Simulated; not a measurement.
**Random alloy of the diamond Si-Ge line, x = 0.25 (64 atoms): geometry optimisation**

Wanted: the relaxed structure of random alloy of the diamond Si-Ge line, x = 0.25 (64 atoms) and its electronic structure.

Main program and level: unnamed code; Kohn-Sham DFT, PBE, PAW (set soft_2), plane waves.

Report form: the programs' logs are mostly left out.

### 1. Starting point

The cell holds 64 atoms: 48 Si and 16 Ge. Cell: a = 11.084 Å, b = 11.084 Å, c = 11.084 Å, α = 90.0°, β = 90.0°, γ = 90.0°. It derives from Si (diamond Si-Ge) and Ge, repeated 2×2×2. Diamond Si-Ge: 64 atoms, 16 of 64 Si sites given to Ge at random, cell and internal coordinates interpolated linearly between the end members (Vegard's rule); not relaxed, displaced by a Gaussian of 0.02 Å. Lattice constants are starting values near those of PBE.

Limits known from the start: The host structure and its lattice constant were typed by rule, without a check against the phase diagram. Only the Γ point is sampled in the main run, in a cell whose shortest periodic width is 11 Å.

### 2. Single point at the start

The forces at the start show how far the geometry lies from a minimum of this functional.

Contents of input.yaml:

```yaml
crystal:
  lattice:
    - [11.0835, 0.0, 0.0]
    - [0.0, 11.0835, 0.0]
    - [0.0, 0.0, 11.0835]
  atoms:
    - { symbol: Si, position: [0.00293, 0.9989, 0.99905] }
    - { symbol: Si, position: [0.12306, 0.12656, 0.12085] }
    - { symbol: Si, position: [0.00315, 0.24863, 0.25058] }
    - { symbol: Si, position: [0.12455, 0.37764, 0.37128] }
    - { symbol: Ge, position: [0.24942, 0.99931, 0.25205] }
    - { symbol: Si, position: [0.37302, 0.12469, 0.37342] }
    - { symbol: Si, position: [0.25008, 0.25105, 0.99801] }
    - { symbol: Si, position: [0.37707, 0.37663, 0.12591] }
[... 52 atom lines left out ...]
    - { symbol: Si, position: [0.7477, 0.50057, 0.75091] }
    - { symbol: Ge, position: [0.87733, 0.6248, 0.87389] }
    - { symbol: Si, position: [0.75102, 0.75043, 0.50051] }
    - { symbol: Si, position: [0.87487, 0.87709, 0.62567] }
kpoints:
  mp_grid: { grid: [1, 1, 1] }
hamiltonian:
  xc: pbe
scf:
  occupations: { method: fermi_dirac, width: 0.025 }
output:
  forces: true
```

On the command line:

```bash
$ dft run input.yaml --threads 4 --pin off --max-ram 8192MiB --backend cpu --events-out ev --progress --plain --runs-dir out
```

Run time: 11 s. Hardware: 4 threads of Arm Neoverse V1, shared host; peak memory 1.3 GiB; 39 s of CPU time.

Numbers from this run:

| Property | Result |
| --- | --- |
| free energy | -99229.8860 eV |
| free energy per atom | -1550.4670 eV/atom |
| SCF cycles | 8 |
| r.m.s. force component | 0.3636 eV/Å |
| longest force | 1.023 eV/Å |
| Fermi energy | 6.969 eV |

The r.m.s. force component of 0.36 eV/Å sets the starting point.

Length of the force by element:

```
element  coordination  atoms  mean length of the force (eV/Å)  spread  least   most
     Ge           all     16                            0.507   0.201  0.170  0.869
     Si           all     48                            0.614   0.231  0.170   1.02
```

### 3. Cell and atoms relaxed

Cell and atoms are freed together, to release stress as well as forces.

Changes to input.yaml since step 2:

```diff
@@ -15 +15,5 @@
   forces: true
+relax:
+  f_tol: 0.04
+  max_steps: 150
+  cell: {}
```

Run time: 37 s. Hardware: 4 threads; peak memory 1.3 GiB; 2.3 min of CPU time.

Relaxation path:

```
step  energy less that of the first step (eV)  largest force component (eV/Å)  pressure (GPa)  volume (Å³)
   1                                   0.0000                          0.9026            0.31      1361.54
   2                                  -0.8139                          0.2108            0.07      1363.45
   3                                  -0.8580                          0.0107           -0.01      1364.84
  4*                                  -0.8580                          0.0107           -0.01      1364.84
```

Relaxation steps marked * repeat the geometry before them on a plane-wave basis chosen anew for their cell, so energy and pressure can jump there.

```
     cell as run  before   after  change
           a (Å)  11.084  11.094  +0.1 %
           b (Å)  11.084  11.091  +0.1 %
           c (Å)  11.084  11.092  +0.1 %
           α (°)   90.00   89.99  -0.0 %
volume (Å³/atom)   21.27   21.33  +0.2 %
```

The atoms that moved most (Å, as changes of fractional coordinates times the final cell):

```
atom      dx      dy      dz  length
Ge13   0.085   0.003  -0.025   0.089
Si32   0.074  -0.004  -0.007   0.074
Si40   0.069   0.019   0.020   0.074
Si37  -0.033  -0.028   0.056   0.070
Si57  -0.010   0.067  -0.005   0.068
Si47  -0.067   0.007   0.004   0.068
Si51   0.028   0.059  -0.015   0.067
Si64  -0.034  -0.055   0.011   0.066
```

The relaxation changed the energy by -13.4 meV/atom, and atoms moved by 0.049 Å r.m.s., 0.089 Å at most.

### 4. Distances and neighbours after relaxation

Bonds before and after, by the cutoffs listed below:

```
 pair  bonds before  bonds after  mean before (Å)  mean after (Å)  spread before (Å)  spread after (Å)
Si-Si            71           71            2.401           2.382              0.029             0.008
Si-Ge            50           50            2.398           2.421              0.024             0.010
Ge-Ge             7            7            2.405           2.465              0.017             0.005
```

Density 3.05 g/cm³, 21.33 Å³ an atom.

g(r), total and by pair (bins of 0.1 Å):

```
r (Å)  total  Si-Si  Si-Ge  Ge-Ge
 2.25   0.00   0.00   0.00   0.00
 2.35   6.68  11.90   0.00   0.00
 2.45   5.11   0.00  12.00   9.70
 2.55   0.00   0.00   0.00   0.00
 2.65   0.00   0.00   0.00   0.00
 2.75   0.00   0.00   0.00   0.00
 2.85   0.00   0.00   0.00   0.00
 2.95   0.00   0.00   0.00   0.00
 3.05   0.00   0.00   0.00   0.00
 3.15   0.00   0.00   0.00   0.00
 3.25   0.00   0.00   0.00   0.00
 3.35   0.00   0.00   0.00   0.00
 3.45   0.00   0.00   0.00   0.00
 3.55   0.00   0.00   0.00   0.00
 3.65   0.00   0.00   0.00   0.00
 3.75   0.00   0.00   0.00   0.00
 3.85   3.75   4.27   3.21   2.26
 3.95   9.33   8.87   9.76  10.90
 4.05   0.16   0.12   0.26   0.00
 4.15   0.00   0.00   0.00   0.00
 4.25   0.00   0.00   0.00   0.00
 4.35   0.00   0.00   0.00   0.00
 4.45   0.00   0.00   0.00   0.00
 4.55   4.91   4.79   5.22   4.07
 4.65   4.72   4.66   4.94   3.97
 4.75   0.00   0.00   0.00   0.00
 4.85   0.00   0.00   0.00   0.00
 4.95   0.00   0.00   0.00   0.00
 5.05   0.00   0.00   0.00   0.00
 5.15   0.00   0.00   0.00   0.00
 5.25   0.00   0.00   0.00   0.00
 5.35   0.00   0.00   0.00   0.00
 5.45   0.25   0.22   0.33   0.00
 5.55   2.98   2.82   3.44   1.66
 5.65   0.08   0.09   0.09   0.00
 5.75   0.00   0.00   0.00   0.00
 5.85   0.00   0.00   0.00   0.00
 5.95   0.43   0.56   0.24   0.47
 6.05   4.79   4.83   4.65   5.33
 6.15   0.35   0.30   0.38   0.68
 6.25   0.00   0.00   0.00   0.00
 6.35   0.00   0.00   0.00   0.00
 6.45   0.00   0.00   0.00   0.00
 6.55   0.00   0.00   0.00   0.00
```

Bonds by pair of elements; cutoffs follow the first minimum of g(r), held within bounds set by covalent radii, and pairs that aren't listed don't count as bonded:

```
pair A-B  cutoff (Å)  bonds  mean length (Å)  spread (Å)  shortest (Å)  B about A  A about B
   Si-Si        2.77     71             2.38       0.008          2.36       2.96       2.96
   Si-Ge        2.83     50             2.42        0.01          2.40       1.04       3.12
   Ge-Ge        2.88      7             2.46       0.005          2.46      0.875      0.875
```

How many atoms have how many bonded neighbours:

```
element  mean   4
     Ge     4  16
     Si     4  48
```

Bond angles, per cent of each kind in bins of 5°:

```
angle (°)  Si-Si-Si  Ge-Si-Si  Si-Ge-Si  Ge-Ge-Si  Ge-Si-Ge
  105–110      53.5      87.5      61.0      93.8     100.0
  110–115      46.5      12.5      39.0       6.2       0.0
```

Bond angles (no mean is given where the spread exceeds 20°):

```
   angle  count  mean (°)  spread (°)
Si-Si-Si    157       110         0.8
Ge-Si-Si    112       109         0.8
Si-Ge-Si     59       110         0.9
Ge-Ge-Si     32       109         0.7
Ge-Si-Ge     19       108         0.6
```

Rings of the network by King's shortest-path rule, up to 12 atoms, one path for each pair of neighbours; H, halogens, alkali and alkaline-earth atoms are left out, and the last column divides by all other atoms, bonded or not:

```
ring size (atoms)  rings  per network atom
                6    127              1.98
```

First main peaks of g(r), for some of the pairs, lie near 2.38 Å (Si-Si), 2.43 Å (Si-Ge) and 2.48 Å (Ge-Ge). By these cutoffs all Ge atoms have 4 and all Si atoms have 4 bonded neighbours. The Si-Si-Si angle averages 110° with a spread of 0.8°. All rings counted have 6 atoms.

### 5. Single point at the relaxed geometry

One more single point at the end of the walk gives the fuller output and checks the residual forces.

Contents of input.yaml:

```yaml
crystal:
  lattice:
    - [11.09434, 0.00086, -0.00043]
    - [0.00086, 11.0912, 0.0014]
    - [-0.00043, 0.0014, 11.09179]
  atoms:
    - { symbol: Si, position: [0.99998, 0.00321, 0.00021] }
    - { symbol: Si, position: [0.12383, 0.12855, 0.12266] }
    - { symbol: Si, position: [0.00154, 0.25306, 0.24861] }
    - { symbol: Si, position: [0.12386, 0.37457, 0.37569] }
    [... 54 atom lines left out ...]
    - { symbol: Si, position: [0.50089, 0.75002, 0.7494] }
    - { symbol: Si, position: [0.62416, 0.87492, 0.8744] }
    - { symbol: Si, position: [0.74791, 0.50313, 0.74658] }
    - { symbol: Ge, position: [0.87387, 0.62481, 0.87533] }
    - { symbol: Si, position: [0.74962, 0.74957, 0.49986] }
    - { symbol: Si, position: [0.8718, 0.87209, 0.62664] }
kpoints:
  mp_grid: { grid: [1, 1, 1] }
hamiltonian:
  xc: pbe
scf:
  occupations: { method: fermi_dirac, width: 0.025 }
output:
  forces: true
  stress: true
  populations: true
  dos:
    method: { smearing: { sigma: 0.08 } }
    de: 0.05
    projected: { site_lists: { Ge: [Ge], Si: [Si] } }
  eigenvalues: true
  write_density: true
  write_potential: true
  volumetric_format: npy
```

The job ended after 18 s (4 threads; peak memory 1.4 GiB; 68 s of CPU time).

Numbers from this run:

```
free energy                                      : -99230.7440 eV
free energy per atom                             : -1550.4804 eV/atom
SCF cycles                                       : 8
pressure                                         : -0.008349 GPa
r.m.s. force component                           : 0.00405 eV/Å
longest force                                    : 0.01198 eV/Å
Fermi energy                                     : 6.912 eV
gap (highest filled to lowest empty level) : 0.6466 eV
spilling of the projection                       : 0.004905
```

Löwdin charges by element (they lack the spilled electrons, 0.032 e an atom on average):

```
element  coordination  atoms  mean charge (e)  spread    least     most
     Ge           all     16          -0.0343   0.017  -0.0537  -0.0098
     Si           all     48            0.054   0.017   0.0304   0.0945
```

Charge against the make-up of the first shell:

```
Si neighbours of Ge  atoms  mean charge (e)
                  2      5           -0.012
                  3      4           -0.031
                  4      7           -0.052
```

Density of states as counts of states in windows of 1 eV (from the Fermi level), total and the larger projections:

```
from (eV)  to (eV)  total  Si p  Ge p  Si s  Ge s
      -14      -13    0.0   0.0   0.0   0.0   0.0
      -13      -12    2.0   0.0   0.0   1.4   0.6
      -12      -11   12.0   2.3   0.8   5.7   3.1
      -11      -10   31.2   6.4   2.1  16.1   6.5
      -10       -9    0.8   0.1   0.1   0.6   0.1
       -9       -8   34.7   9.9   3.0  15.9   5.7
       -8       -7    9.3   4.6   1.5   2.7   0.4
       -7       -6   11.8   4.9   1.2   3.7   2.0
       -6       -5   12.2   4.8   1.8   5.1   0.5
       -5       -4   45.9  31.8   7.7   4.6   1.4
       -4       -3   26.1  16.9   7.7   1.1   0.2
       -3       -2   24.0  18.6   5.1   0.0   0.0
       -2       -1   40.0  28.2  11.4   0.0   0.0
       -1        0    6.0   4.0   1.8   0.0   0.0
        0        1   31.9  13.4   3.7   8.5   3.2
        1        2   17.4   8.1   2.1   3.7   1.5
        2        3   29.3  13.2   4.4   4.2   0.9
        3        4   30.2  14.3   4.4   0.5   0.2
```

Between -25 and -14 eV lie 160 more states.

The levels nearest the highest filled one (over half full), pooled over k-points and spins:

```
level less the highest filled one (eV)  occupation
                                 -1.18           2
                                 -1.17           2
                                 -1.14           2
                               -0.0063           2
                               -0.0044           2
                                     0           2
                                 0.647           0
                                 0.675           0
                                 0.713           0
                                 0.720           0
                                 0.743           0
                                 0.834           0
```

Electrostatic potential energy in the ac plane at fractional y = 0.000, with atoms of Si and Ge within 0.2 Å of it. With pseudopotentials it is smooth inside the atoms' cores, unlike the true potential.

Values in eV, 13 rows by 16 columns, each cell a mean:
```
-28   0   9  10  10   9   4 -22 -28   0   9  10  10   9   4 -21
  7   8   8   7   6   8   8   7   6   8   8   7   7   7   7   7
 10   9   5 -15 -23  -3   8  10  10   9   4 -20 -27   0   8   9
 10   9   4 -21 -30  -6   8  10  10   9   3 -30 -38  -3   9  10
  8   8   8   4   2   6   8   8   8   8   7   4   3   7   8   8
-12   3   9   9  10   9   6 -10 -16   3   8   9   9   9   5  -9
-32  -5   9  10  10   9   3 -34 -43  -6   9  10  10   9   1 -27
 -5   5   8   9   9   8   7  -2  -5   5   8   9   9   9   7  -3
  9   9   7  -1  -4   5   8   9   9   8   6  -3  -5   5   8   9
 10   9   2 -26 -32  -6   9  10  10   9   1 -37 -42  -4   9  10
 10   9   6 -10 -14   2   8   9   9   9   5 -11 -14   4   8   9
  3   7   8   8   8   8   7   4   4   7   8   8   8   8   7   4
-37  -3   9  10  10   9   3 -30 -36  -2   9  10  10   9   3 -29
```
Columns run along a (11.1 Å; values clipped at the 3rd and 97th percentile), rows up along c (11.1 Å). Atoms in or near the plane, at fractional coordinates: Si at (0.00, 0.00), Ge at (0.25, 0.25), Ge at (0.00, 0.50), Ge at (0.26, 0.75), Si at (0.50, 0.00), Si at (0.75, 0.25), Si at (0.50, 0.50), Si at (0.75, 0.75).

Valence density in the ac plane at fractional y = 0.000, with atoms of Si and Ge within 0.2 Å of it. It is the smooth field of the valence electrons, not physical close to the nuclei.

Values in e/Å³, 13 rows by 16 columns, each cell a mean:
```
 0  0  0  0  0  0  0  0  0  0  0  0  0  0  0  0
 0  0  0  0  0  0  0  0  0  0  0  0  0  0  0  0
 0  0  0  2  7  1  0  0  0  0  0  0  0  0  0  0
 0  0  0  5 15  1  0  0  0  0  0  0  0  0  0  0
 0  0  0  0  0  0  0  0  0  0  0  0  0  0  0  0
 2  0  0  0  0  0  0  0  0  0  0  0  0  0  0  1
16  1  0  0  0  0  0  0  0  0  0  0  0  0  0  9
 1  0  0  0  0  0  0  0  0  0  0  0  0  0  0  0
 0  0  0  0  1  0  0  0  0  0  0  0  0  0  0  0
 0  0  0  8 17  1  0  0  0  0  0  0  0  0  0  0
 0  0  0  1  2  0  0  0  0  0  0  0  0  0  0  0
 0  0  0  0  0  0  0  0  0  0  0  0  0  0  0  0
 0  0  0  0  0  0  0  0  0  0  0  0  0  0  0  0
```
Columns run along a (11.1 Å), rows up along c (11.1 Å). Atoms in or near the plane, at fractional coordinates: Si at (0.00, 0.00), Ge at (0.25, 0.25), Ge at (0.00, 0.50), Ge at (0.26, 0.75), Si at (0.50, 0.00), Si at (0.75, 0.25), Si at (0.50, 0.50), Si at (0.75, 0.75).

Mean Löwdin charges: Ge -0.03, Si +0.05 e (they miss 0.49 % of the electrons, so they add up to more than the cell's charge). Charges this small depend on the projection, at times even in sign. The charge on Ge changes by -0.020 e for each Si neighbour that takes the place of another kind, on average. The largest share in the top eV of filled states is Si p (68 % of the projected weight), and in the lowest eV of empty states Si p (46 % of the projected weight).

The surroundings of Si22, picked at random, nearest first, numbered as they follow in the input and with coordinates relative to it.

```
atom      x      y      z  distance (Å)  bonds  Löwdin charge (e)
Si22   0.00   0.00   0.00          0.00      4               0.07
Si57   1.37  -1.36   1.38          2.37      4               0.05
Si51   1.35   1.39  -1.37          2.38      4               0.04
Ge31  -1.42   1.37   1.40          2.42      4              -0.05
Ge21  -1.44  -1.39  -1.37          2.42      4              -0.05
Si50   2.74   0.02  -2.73          3.87      4               0.06
Si36   2.72  -2.76   0.01          3.87      4               0.03
Si52   2.71   2.76   0.03          3.87      4               0.03
```

The column of bonds counts only the pairs Si-Si within 2.77 Å, Si-Ge within 2.83 Å, Ge-Ge within 2.88 Å; other neighbours, such as metal atoms beside each other in a compound, aren't counted, and periodic images can show an atom twice.

### 6. K-mesh 2×2×2

Large cells are often run on few k-points; this run checks whether the reference had enough.

Changes to input.yaml since step 5:

```diff
@@ -8,3 +8,3 @@
 kpoints:
-  mp_grid: { grid: [1, 1, 1] }
+  mp_grid: { grid: [2, 2, 2] }
 hamiltonian:
@@ -22,4 +22 @@
   eigenvalues: true
-  write_density: true
-  write_potential: true
-  volumetric_format: npy
```

The job ended after 2.5 min (4 threads; peak memory 6.1 GiB; 9.6 min of CPU time).

The program notes that it cut back its work space to fit the memory limit.

Geometry and reference: those of the single point at the relaxed geometry.

Forces differ from those of the single point at the relaxed geometry by 13 meV/Å r.m.s.; the energy by -107 meV/atom, the pressure by -0.55 GPa and the gap by -0.066 eV. It took 2.5 min and 8 cycles; the reference's time can't be set against it, since the two runs asked for unlike analyses.

[end of part 1 of 2]

[Logs are printed without paths, hosts, clocks, repeated set-up lines and the standing remarks that a program may print on its own settings, such as how far it seeks lower states.]

[Hosts, paths, dates, database ids (printed as entryN), source tags and the programs' standing remarks are cut or masked in the printed files.]
